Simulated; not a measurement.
## Y2COF MXene bilayer (AA) in a perpendicular field

Aim: how the Y2COF MXene bilayer (AA) screens a field along its normal, and what the field does to its bands. A positive field points along +c.

Calculated with an electronic-structure code; plane-wave DFT, PBE-D3(BJ), built-in PAW.

**1. Set-up**

The cell holds 10 atoms: 2 F, 4 Y, 2 C and 2 O. Its edges and angles: a = 3.478 Å, b = 3.478 Å, c = 56.967 Å, α = 90.0°, β = 90.0°, γ = 120.0°. Regions: layer 1: Y2COF MXene, 5 atoms (1 F, 2 Y, 1 C and 1 O); layer 2: Y2COF MXene, 5 atoms (1 F, 2 Y, 1 C and 1 O). Vacuum lies along c.

Coordinates:

```xyz
10
Lattice="3.4778 0.0000 0.0000 -1.7389 3.0118 0.0000 0.0000 0.0000 56.9675" Properties=species:S:1:pos:R:3
F     0.0000    2.0079   22.0000
Y     1.7389    1.0039   23.0802
C     0.0000    0.0000   24.4524
Y     0.0000    2.0079   25.8246
O     1.7389    1.0039   27.0837
F     0.0000    2.0079   29.8837
Y     1.7389    1.0039   30.9639
C     0.0000    0.0000   32.3361
Y     0.0000    2.0079   33.7084
O     1.7389    1.0039   34.9675
```

**2. Relaxing the slab**

The starting cell is a guess, so the in-plane lattice and the atoms are relaxed first, with the slab cut off from its images along the normal.

Input file input.yaml:

```yaml
crystal:
  lattice:
    - [3.47776, 0.0, 0.0]
    - [-1.73888, 3.0118285083, 0.0]
    - [0.0, 0.0, 56.967461664]
  atoms:
    - { symbol: F, position: [0.3333333333, 0.6666666667, 0.3861853654] }
    - { symbol: "Y", position: [0.6666666667, 0.3333333333, 0.4051467669], spin: 1.0 }
    - { symbol: C, position: [0.0, 0.0, 0.4292347533] }
    - { symbol: "Y", position: [0.3333333333, 0.6666666667, 0.4533227397], spin: 1.0 }
    - { symbol: O, position: [0.6666666667, 0.3333333333, 0.4754245677] }
    - { symbol: F, position: [0.3333333333, 0.6666666667, 0.5245754323] }
    - { symbol: "Y", position: [0.6666666667, 0.3333333333, 0.5435368339], spin: -1.0 }
    - { symbol: C, position: [0.0, 0.0, 0.5676248202] }
    - { symbol: "Y", position: [0.3333333333, 0.6666666667, 0.5917128066], spin: -1.0 }
    - { symbol: O, position: [0.6666666667, 0.3333333333, 0.6138146346] }
  periodic: [true, true, false]
magnetization:
  spin_polarized: true
kpoints:
  mp_grid: { grid: [12, 12, 1] }
hamiltonian:
  xc: pbe
  dispersion: d3bj
scf:
  occupations: { method: fermi_dirac, width: 0.05 }
  convergence: { dr2_threshold: 1.0e-09 }
relax:
  f_tol: 0.004
  max_steps: 90
  cell: {}
output:
  write_potential: true
  write_density: true
  volumetric_format: npy
```

On the command line:

```bash
> dft run input.yaml --threads 4 --pin off --max-ram 12288MiB --backend cpu --events-out ev --progress --plain --runs-dir out
```

Numbers of over 12 decimals in the logs are rounded to 6 here.

What it wrote:

```text
Warning: relax.cell: scf.convergence.dr2_threshold = 1e-9 eV is looser than the 1.89571916038e-10 eV advised for a relaxation that steers and ends on the stress (1e-10 eV for each atom of the cell: 10, times the square of relax.cell.stress_2d_tol = 0.05 N/m over 23.0 Å (the atoms' height at the walk's start and 5 Å past either face), 2.177e-2 GPa, over a crystal's default 0.05). What an SCF threshold leaves in a stress goes as its square root, and in the free energy as the threshold itself, and one threshold admits the most on a small cell: [figures from the program's tests cut] Set scf.convergence.dr2_threshold to 1.89571916038e-10 eV or tighter. [rest of the remark cut]
Engine: dft, aarch64-unknown-linux-gnu
Pseudopotentials: kind: paw
Pseudopotential: F, paw, valence charge 7, recommended cutoff 420 eV (normal), F.paw
Pseudopotential: Y, paw, valence charge 11, recommended cutoff 420 eV (normal), Y.paw
Pseudopotential: C, paw, valence charge 4, recommended cutoff 420 eV (normal), C.paw
Pseudopotential: O, paw, valence charge 6, recommended cutoff 420 eV (normal), O.paw
Functional definition: PBE
  parameter kappa = 0.804
  parameter beta = 0.066725
  exchange = pbe_x(kappa = kappa, mu = beta*pi^2/3)
  correlation = pbe_c(beta = beta)
Crystal: 10 atoms, lattice volume = 596.701 Å³
Basis set: ecut = 420 eV, 11621 PW (Γ), exchange–correlation on 48×48×768 points (8 copies of the dense FFT grid, shifted against one another)
Bands: 51, of which v1, the nominal top of the filled ones, is band 39 counted from 1 (38 counted from 0)
Symmetry: 6 space group operations
Space group: P3m1 (ITA 156), of the structure as read, at distance tolerance 8.4e-5 Å
Magnetic group: BNS 156.49 (UNI 1279), of the structure as read, at distance tolerance 8.4e-5 Å
k-points: 19 of 144 (time reversal used)
Non-local potential: F, projectors of the file, l = 0: 2, l = 1: 2, l = 2: 1
Non-local potential: Y, projectors of the file, l = 0: 3, l = 1: 2, l = 2: 2, l = 3: 1
Non-local potential: C, projectors of the file, l = 0: 2, l = 1: 2, l = 2: 1
Non-local potential: O, projectors of the file, l = 0: 2, l = 1: 2, l = 2: 1
PAW form: soft (Blöchl's): semilocal exchange-correlation on the pseudo side does not see the compensation charge
PAW one-centre angular grid: F, 110 points (default); XC on 64 Gauss nodes
PAW one-centre angular grid: Y, 590 points (default); XC on 64 Gauss nodes
PAW one-centre angular grid: C, 110 points (default); XC on 64 Gauss nodes
PAW one-centre angular grid: O, 110 points (default); XC on 64 Gauss nodes
Initial density: superposition of atomic densities (neutral atoms: chi_scale 0, normalization atom)
Starting moments: Σ|m| = 4 μB on 4 of 10 sites
Starting magnetic order: compensated ferrimagnet; no operation exchanges its spin sublattices
Initial wavefunctions: pseudopotential atomic-orbital guess
Functional: x = pbe(κ = 0.804, μ = 0.219515), c = pbe(β = 0.066725)
SCF iter   1: F=—  HF=-18665.368343 eV  |F-HF|=—  |Δ(HF+E_count)|=         —  Δρ=3.16e-2 (↑3.13e-2 ↓3.16e-2)  dr2=3.98e1  dr2_m=4.39e-1  M=-0.056 μB ∫|m|=1.704 μB  β_m=0.30  ethr=3.10e-3  ⟨swp⟩=10.8  Hψ=11877  notcnv=0  defer=104
Mixer restart at iter 1: flushing history
preconditioner: auto → LDOS  [metal: Δε(μ)=0.002 eV  Ē_g=16.303 eV  σ=0.050 eV  W_gap=0.01  n_scr=34 (ndim 8)  ℏωp=12.7 eV  f_vac=0.713  D(μ)=15.01/eV (n_scr^D=92)]
spin=Collinear: LDOS preconditioning applied to the charge; magnetization (m = ρ↑ − ρ↓) channel mixes plain (no charge-response kernel on spin).
SCF iter   2: F=—  HF=-18662.204325 eV  |F-HF|=—  |Δ(HF+E_count)|=    3.16e0  Δρ=2.49e-2 (↑2.38e-2 ↓2.49e-2)  dr2=2.58e1  dr2_m=2.48e-1  M=-0.172 μB ∫|m|=1.735 μB  β_m=0.59  ethr=3.10e-3  ⟨swp⟩=4.1  Hψ=4262  notcnv=0  defer=206
SCF iter   3: F=—  HF=-18658.232954 eV  |F-HF|=—  |Δ(HF+E_count)|=    3.97e0  Δρ=1.34e-2 (↑1.20e-2 ↓1.34e-2)  dr2=6.34e0  dr2_m=6.05e-2  M=-0.573 μB ∫|m|=1.894 μB  β_m=0.68  ethr=3.10e-3  ⟨swp⟩=6.2  Hψ=4930  notcnv=0  defer=216
SCF iter   4: F=—  HF=-18657.448542 eV  |F-HF|=—  |Δ(HF+E_count)|=   7.84e-1  Δρ=7.22e-3 (↑7.22e-3 ↓5.79e-3)  dr2=2.07e0  dr2_m=3.49e-2  M=-0.596 μB ∫|m|=2.027 μB  β_m=0.84  ethr=3.10e-3  ⟨swp⟩=6.9  Hψ=4672  notcnv=0  defer=211
SCF iter   5: F=—  HF=-18657.506328 eV  |F-HF|=—  |Δ(HF+E_count)|=   5.78e-2  Δρ=3.77e-3 (↑3.13e-3 ↓3.77e-3)  dr2=5.68e-1  dr2_m=9.46e-3  M=-0.308 μB ∫|m|=2.019 μB  β_m=0.85  ethr=2.65e-3  ⟨swp⟩=3.4  Hψ=3017  notcnv=0  defer=184
SCF iter   6: F=—  HF=-18657.491142 eV  |F-HF|=—  |Δ(HF+E_count)|=   1.52e-2  Δρ=2.30e-3 (↑1.92e-3 ↓2.30e-3)  dr2=3.18e-1  dr2_m=6.80e-3  M=-0.193 μB ∫|m|=1.995 μB  β_m=0.92  ethr=7.29e-4  ⟨swp⟩=5.3  Hψ=3477  notcnv=0  defer=185
SCF iter   7: F=—  HF=-18657.492890 eV  |F-HF|=—  |Δ(HF+E_count)|=         —  Δρ=1.60e-3 (↑1.60e-3 ↓1.31e-3)  dr2=1.27e-1  dr2_m=2.12e-3  M=-0.234 μB ∫|m|=1.976 μB  β_m=0.92  ethr=4.07e-4  ⟨swp⟩=3.9  Hψ=3563  notcnv=0  defer=184
SCF iter   8: F=—  HF=-18657.490338 eV  |F-HF|=—  |Δ(HF+E_count)|=         —  Δρ=9.84e-4 (↑9.84e-4 ↓8.70e-4)  dr2=6.15e-3  dr2_m=2.94e-3  M=-0.347 μB ∫|m|=1.939 μB  β_m=0.92  ethr=1.62e-4  ⟨swp⟩=3.1  Hψ=2811  notcnv=0  defer=184
SCF iter   9: F=—  HF=-18657.490362 eV  |F-HF|=—  |Δ(HF+E_count)|=   2.42e-5  Δρ=3.42e-4 (↑3.42e-4 ↓2.51e-4)  dr2=1.37e-3  dr2_m=2.50e-4  M=-0.354 μB ∫|m|=1.930 μB  β_m=0.96  ethr=7.89e-6  ⟨swp⟩=3.9  Hψ=4038  notcnv=0  defer=181
SCF iter  10: F=—  HF=-18657.490340 eV  |F-HF|=—  |Δ(HF+E_count)|=   2.26e-5  Δρ=1.36e-4 (↑1.36e-4 ↓1.28e-4)  dr2=5.57e-4  dr2_m=4.81e-5  M=-0.357 μB ∫|m|=1.925 μB  β_m=0.89  ethr=1.76e-6  ⟨swp⟩=3.4  Hψ=3602  notcnv=0  defer=179
SCF iter  11: F=—  HF=-18657.490412 eV  |F-HF|=—  |Δ(HF+E_count)|=   7.21e-5  Δρ=5.05e-5 (↑5.05e-5 ↓2.20e-5)  dr2=1.20e-4  dr2_m=2.67e-6  M=-0.355 μB ∫|m|=1.923 μB  β_m=0.93  ethr=7.14e-7  ⟨swp⟩=2.7  Hψ=3030  notcnv=0  defer=186
SCF iter  12: F=—  HF=-18657.490426 eV  |F-HF|=—  |Δ(HF+E_count)|=   1.44e-5  Δρ=3.54e-5 (↑3.54e-5 ↓1.78e-5)  dr2=7.09e-5  dr2_m=9.67e-7  M=-0.354 μB ∫|m|=1.922 μB  β_m=0.83  ethr=1.54e-7  ⟨swp⟩=2.6  Hψ=3018  notcnv=0  defer=178
SCF iter  13: F=—  HF=-18657.490428 eV  |F-HF|=—  |Δ(HF+E_count)|=   1.64e-6  Δρ=2.40e-5 (↑2.40e-5 ↓7.07e-6)  dr2=4.08e-5  dr2_m=6.52e-7  M=-0.354 μB ∫|m|=1.922 μB  β_m=0.91  ethr=9.09e-8  ⟨swp⟩=2.0  Hψ=2484  notcnv=0  defer=179
SCF iter  14: F=—  HF=-18657.490428 eV  |F-HF|=—  |Δ(HF+E_count)|=   4.84e-7  Δρ=1.14e-5 (↑1.14e-5 ↓6.17e-6)  dr2=1.76e-5  dr2_m=1.97e-7  M=-0.354 μB ∫|m|=1.921 μB  β_m=0.96  ethr=5.24e-8  ⟨swp⟩=1.7  Hψ=2174  notcnv=0  defer=178
[...]
SCF iter   3: F=—  HF=-18660.582560 eV  |F-HF|=—  |Δ(HF+E_count)|=   8.34e-6  Δρ=2.92e-6 (↑2.84e-6 ↓2.92e-6)  dr2=6.81e-8  dr2_m=1.95e-10  M=-0.490 μB ∫|m|=2.008 μB  β_m=0.65  ethr=3.13e-10  ⟨swp⟩=2.1  Hψ=2691  notcnv=0  defer=10
SCF iter   4: F=—  HF=-18660.582635 eV  |F-HF|=—  |Δ(HF+E_count)|=   7.53e-5  Δρ=5.19e-7 (↑5.19e-7 ↓4.94e-7)  dr2=8.14e-9  dr2_m=7.36e-11  M=-0.490 μB ∫|m|=2.008 μB  β_m=0.62  ethr=8.73e-11  ⟨swp⟩=3.6  Hψ=3723  notcnv=0  defer=18
SCF iter   5: F=—  HF=-18660.582638 eV  |F-HF|=—  |Δ(HF+E_count)|=   2.18e-6  Δρ=2.09e-7 (↑1.81e-7 ↓2.09e-7)  dr2=1.89e-9  dr2_m=3.21e-11  M=-0.490 μB ∫|m|=2.008 μB  β_m=0.64  ethr=1.04e-11  ⟨swp⟩=3.1  Hψ=3667  notcnv=0  defer=22
iter 6 met the thresholds in force, and the SCF goes on: an eigenvalue changes by 3.95 meV, over its tolerance of 0.06 meV (output.eigenvalues, Limitations)
SCF iter   6: F=-18660.582638 eV  HF=-18660.582638 eV  |F-HF|=3.42e-8  |Δ(HF+E_count)|=   1.12e-7  Δρ=8.09e-8 (↑8.09e-8 ↓7.29e-8)  dr2=4.35e-10  dr2_m=9.14e-12  M=-0.490 μB ∫|m|=2.008 μB  β_m=0.59  ethr=1.28e-12  ⟨swp⟩=28.8  Hψ=16664  notcnv=0
iter 7 met the thresholds in force, and the SCF goes on: an eigenvalue changes by 1.20 meV, over its tolerance of 0.05 meV (output.eigenvalues, Limitations)
SCF iter   7: F=-18660.582638 eV  HF=-18660.582638 eV  |F-HF|=1.23e-8  |Δ(HF+E_count)|=   2.21e-8  Δρ=5.04e-8 (↑3.56e-8 ↓5.04e-8)  dr2=5.16e-11  dr2_m=3.55e-12  M=-0.490 μB ∫|m|=2.008 μB  β_m=1.00  ethr=1.00e-12  ⟨swp⟩=10.7  Hψ=11218  notcnv=0
Mixer restart at iter 7: flushing history
SCF iter   8: F=-18660.582638 eV  HF=-18660.582638 eV  |F-HF|=2.26e-9  |Δ(HF+E_count)|=   1.22e-8  Δρ=1.33e-7 (↑1.33e-7 ↓9.37e-8)  dr2=2.30e-9  dr2_m=1.22e-11  M=-0.490 μB ∫|m|=2.008 μB  β_m=1.00  ethr=1.00e-12  ⟨swp⟩=2.0  Hψ=2421  notcnv=0  κ⁻¹=1.0e0(r=1)
SCF iter   9: F=-18660.582638 eV  HF=-18660.582638 eV  |F-HF|=1.74e-8  |Δ(HF+E_count)|=  2.40e-10  Δρ=1.92e-7 (↑1.92e-7 ↓1.70e-7)  dr2=1.73e-8  dr2_m=6.07e-11  M=-0.490 μB ∫|m|=2.008 μB  β_m=1.00  ethr=1.00e-12  ⟨swp⟩=2.0  Hψ=2081  notcnv=0  κ⁻¹=3.2e-2(r=2)
SCF iter  10: F=-18660.582638 eV  HF=-18660.582638 eV  |F-HF|=2.87e-10  |Δ(HF+E_count)|=  5.53e-10  Δρ=2.59e-8 (↑2.43e-8 ↓2.59e-8)  dr2=9.83e-11  dr2_m=8.45e-13  M=-0.490 μB ∫|m|=2.008 μB  ethr=1.00e-12  ⟨swp⟩=10.6  Hψ=11392  notcnv=0
the starting moments, 4 μB in size (4 sites), cancel, and the state that the SCF closed on does not: its net magnetisation is 4.9e-1 μB in size, over 0.1 of its absolute magnetisation of 2.0e0 μB.
SCF 18 converged in 10 iterations: F = -18660.582638 eV  dr2 = 9.83e-11
relax step  18: F+E_penalty+E_count = -18660.58263766 eV  Δ(F+E_penalty+E_count) = -1.249e-3 eV  max|allowed force component| = 2.861e-3 eV/Å  Δτ_max = 0.0000 Å  P = +0.014 N/m  Ω = 635.412 Å³  fix = [c, alpha, beta]  reactions: c +0.000 N/m  stress off target by 1.45e-2 N/m on what of the cell is left free  SCF on the basis re-selected at this cell (its energy is not comparable with the rows above)  (10 SCF iters)
basis re-selected at this cell: Δ(F+E_penalty+E_count) = -1.249e-3 eV, ΔP = +0.009 N/m vs the last step (what re-selecting the basis moved, of the pressure what is left beyond the Pulay correction that the steps carried, after the strain that the cell walked since its last selection, with what the two solves' SCF thresholds leave and, on support functions, any second-order correction that the steps lacked; it is no m [...]
WARN: The output density's exchange-correlation potential varies sharply where the density is thin. Do not read a vacuum level from v_tot or v_xc, or from such a field of the output density. On a cell that repeats whose density bears no net charge and no dipole along the vacuum's axis use v_es (v_loc + v_h of the components); under efield.dipole_correction with no amplitude use v_es + v_field, which holds any externa [...]
SCF converged after 10 iterations
an eigenvalue changed by more than its tolerance at an iteration that met the thresholds in force, so the SCF went on 2 times, its first undamped step at iteration 7: the last check found none over its tolerance
Magnetization: -0.4899 μB (38.7550 up, 39.2450 down)
Absolute magnetization: 2.0085 μB (∫|ρ↑−ρ↓|, with the PAW one-centre terms)
Spin contamination: 0.7565 ħ² per cell (⟨S²⟩ above its minimum at these occupations)
Per-site moments (μB) at R_I (Å): [(0.00716394, 0.982801), (0.044848, 0.982801), (0.478748, 1.009552), (0.00771307, 0.925379), (0.00987293, 0.925379), (-0.012868, 0.931162), (-0.049270, 0.931162), (-0.778258, 1.020498), (-0.00783216, 0.899979), (-0.064035, 0.899979)]
Free energy (F): -18660.582638 eV
Harris-Foulkes:  -18660.582638 eV  (|F-HF|=2.87e-10)
Internal energy: -18660.559526 eV  (E = F + TS)
E sigma→0 (E₀):  -18660.571082 eV
Entropy (-TS):   -0.023112 eV (-2.311 meV/atom)
Fermi energy:    -4.874856 eV
--- Per-component energies (eV) ---
  E_band       = -1529.158452
  E_kinetic    = 2162.240969
  E_local      = -494706.918299  (includes V_loc(G=0)·N_el)
  E_nonlocal   = 494.898186
  E_hartree    = 246131.636840
  E_xc         = -1101.891033
  E_vxc        = -1315.057311  (∫ρ·V_xc dr)
  E_paw        = -12215.335087  (= ΣΔE_a)
  E_vpaw       = -427.603492  (= ΣTr[D̂ρ^β])
  E_aug_tail   = 0.009054  (compensation charges beyond the density's cutoff)
  E_ewald      = 240576.712353
  E_disp       = -1.912509  (pairwise vdW)
  E_smearing   = -0.023112  (= −TS)
  E_closure    = 0.000000  (closes the sum)
  Σ components = -18660.582638   (vs F -18660.582638, Δ=0.00e0)
--- Forces (eV/Å), atoms counted from 1 ---
  atom   1  F      0.00000000    -0.00000000    -0.00022585
  atom   2  Y      0.00000000     0.00000000    -0.00024086
  atom   3  C      0.00000000    -0.00000000    -0.00058097
  atom   4  Y      0.00000000     0.00000000    -0.00101786
  atom   5  O     -0.00000000    -0.00000000     0.00286563
  atom   6  F      0.00000000    -0.00000000    -0.00220291
  atom   7  Y      0.00000000    -0.00000000    -0.00152299
  atom   8  C      0.00000000     0.00000000     0.00243781
  atom   9  Y      0.00000000     0.00000000    -0.00051616
  atom  10  O      0.00000000    -0.00000000     0.00104720
  max |Σ_I F_I| component: 4.30e-5 eV/Å
--- 2D stress c σ (N/m, compression-positive) ---
        0.014469       0.000000       0.000000
        0.000000       0.014469      -0.000000
        0.000000      -0.000000       0.000000
  P = ½ c Tr σ = 0.0145 N/m
--- Band table (eV; the first three rows and the last of 38) ---
  k-point 0 ↑: bands = [... 35 lower, -5.4687, -4.9436, -4.9436, -3.8372, -3.8372, -1.8537, -1.1693, -1.1684, ... 8 higher]
  k-point 1 ↑: bands = [... 35 lower, -5.4158, -5.1362, -4.9865, -4.0710, -3.9074, -1.7941, -1.2741, -1.1138, ... 8 higher]
  k-point 2 ↑: bands = [... 35 lower, -5.4625, -5.2792, -5.0868, -4.5486, -4.0674, -1.8628, -1.3314, -1.2359, ... 8 higher]
  k-point 18 ↓: bands = [... 35 lower, -6.0010, -5.8194, -5.8164, -5.3701, -5.3662, -1.5978, -1.2697, -0.6263, ... 8 higher]
  the weakly bound empty levels are not read free of the cell's end (no_gap_told)
--- Relaxed structure (16 steps of the walk, 15 accepted, 2 SCFs on fresh bases) ---
  F+E_penalty+E_count = -18660.58263766 eV   max|allowed force component| = 2.861e-3 eV/Å   (the final SCF, on the basis selected at the relaxed cell)
  cell:  # Å, volume = 635.4119 Å³
    - [3.588797, 0, 0]
    - [-1.794399, 3.107990, 0]
    - [0, 0, 56.967461664]
  atoms:
    - { symbol: F, position: [0.333333, 0.666667, 0.397332] }
    - { symbol: Y, position: [0.666667, 0.333333, 0.417979] }
    - { symbol: C, position: [0, 0, 0.440843] }
    - { symbol: Y, position: [0.333333, 0.666667, 0.470778] }
    - { symbol: O, position: [0.666667, 0.333333, 0.485872] }
    - { symbol: F, position: [0.333333, 0.666667, 0.513645] }
    - { symbol: Y, position: [0.666667, 0.333333, 0.529370] }
    - { symbol: C, position: [0, 0, 0.553098] }
    - { symbol: Y, position: [0.333333, 0.666667, 0.584833] }
    - { symbol: O, position: [0.666667, 0.333333, 0.596828] }
```

It took 13 min on 4 threads of Arm Neoverse V2, shared host; peak memory 1.6 GiB; 52 min of CPU time.

The steps of the relaxation:

```csv
step,energy less that of the first step (eV),largest force component (eV/Å),volume (Å³)
1,0.0000,4.9356,596.70
2,-1.9698,2.6912,602.54
3,-2.5509,0.9138,604.59
4,-2.7237,0.1884,614.06
5,-2.8375,0.3454,618.29
6,-2.9559,0.4993,621.59
7,-3.0260,0.4007,628.88
8,-2.9976,0.7094,633.74
9,-3.0545,0.1889,634.37
10,-3.0593,0.0738,633.06
11,-3.0596,0.0251,633.32
12,-3.0597,0.0112,633.32
13,-3.0597,0.0006,633.28
14*,-3.0915,0.0021,633.28
15,-3.0912,0.0095,634.79
16,-3.0909,0.0195,635.37
17,-3.0910,0.0028,635.41
18*,-3.0922,0.0029,635.41
```

Relaxation steps marked * repeat the geometry before them on a plane-wave basis chosen anew for their cell, so energy and pressure can jump there. Relaxation step 8 was tried and not accepted.

The run keeps the 6 symmetry operations that it works with, so distortions that break them were not tested.

```csv
cell as run,before,after,change
a (Å),3.478,3.589,+3.2 %
b (Å),3.478,3.589,+3.2 %
```

The atoms that moved most (Å, along periodic axes as changes of fractional coordinates times the final cell, across vacuum about the mean position):

```csv
atom,dx,dy,dz,length
Y4,0.000,0.000,0.994,0.994
O10,0.000,0.000,-0.968,0.968
C8,0.000,0.000,-0.828,0.828
Y7,0.000,0.000,-0.807,0.807
Y2,0.000,0.000,0.731,0.731
C3,0.000,0.000,0.661,0.661
F1,0.000,0.000,0.635,0.635
F6,0.000,0.000,-0.623,0.623
```

Final coordinates:

```xyz
10
Lattice="3.5888 0.0000 0.0000 -1.7944 3.1080 0.0000 0.0000 0.0000 56.9675" Properties=species:S:1:pos:R:3
F     0.0000    2.0720   22.6350
Y     1.7944    1.0360   23.8112
C     0.0000    0.0000   25.1137
Y     0.0000    2.0720   26.8190
O     1.7944    1.0360   27.6789
F     0.0000    2.0720   29.2610
Y     1.7944    1.0360   30.1569
C     0.0000    0.0000   31.5086
Y     0.0000    2.0720   33.3164
O     1.7944    1.0360   33.9998
```

This step gave:

* energy at zero smearing: -18660.5711 eV
* total moment: -0.4899 μB

Site moment by atom:

```csv
atom,site moment (μB)
F1,0.007
Y2,0.045
C3,0.479
Y4,0.008
O5,0.010
F6,-0.013
Y7,-0.049
C8,-0.778
Y9,-0.008
O10,-0.064
```

The lattice constant a goes from 3.478 to 3.589 Å.

(Continued in part 2 of 4.)

[Logs are printed without paths, hosts, clocks, repeated set-up lines and the standing remarks that a program may print on its own settings, such as how far it seeks lower states.]

[Hosts, paths, dates, database ids (printed as entryN), source tags and the programs' standing remarks are cut or masked in the printed files.]

[Maps of the electrostatic potential energy from the program leave out the sawtooth potential of an applied field or a dipole correction, so their vacuum need not be flat; planar profiles and work functions include it.]
